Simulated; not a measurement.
# Calculated records

```
GaSn (built on the sites of a database entry of AlSn): relaxing the cell for a p
1.0
     4.08213    0.00000    0.00000
    -2.04106    3.53523    0.00000
     0.00000    0.00000    3.35936
Ga Sn
1 1
Direct
  0.00000 0.00000 0.00000
  0.33333 0.66667 0.50000
# method: DFT PBEsol, scalar-relativistic, plane waves, norm-conserving pseudopotentials
# program: unnamed code
# settings of one run: cutoff 1088.46 eV, 10×10×12 k-mesh, Methfessel-Paxton occupations, smearing width 0.15 eV
# cost: 3 runs, 57 s in all on 8 threads of Arm Neoverse V1, shared host (the runs of this entry)
# notes: The structure was built from a prototype and need not be the compound’s stable phase. The runs are without spin polarisation, although the cell has an odd electron count. Spin-orbit coupling is left out, which can matter for the heavy elements here. The starting cell was built on a prototype and not taken from a measurement, so the phase need not exist.
# space group after relaxation (within 0.01 Å): P-6m2
# lattice constant a: 4.082 Å
# lattice constant b: 4.082 Å
# lattice constant c: 3.359 Å
# volume per atom: 24.2 Å³
```

[Logs are printed without paths, hosts, clocks, repeated set-up lines and the standing remarks that a program may print on its own settings, such as how far it seeks lower states.]

[Hosts, paths, dates, database ids (printed as entryN), source tags and the programs' standing remarks are cut or masked in the printed files.]
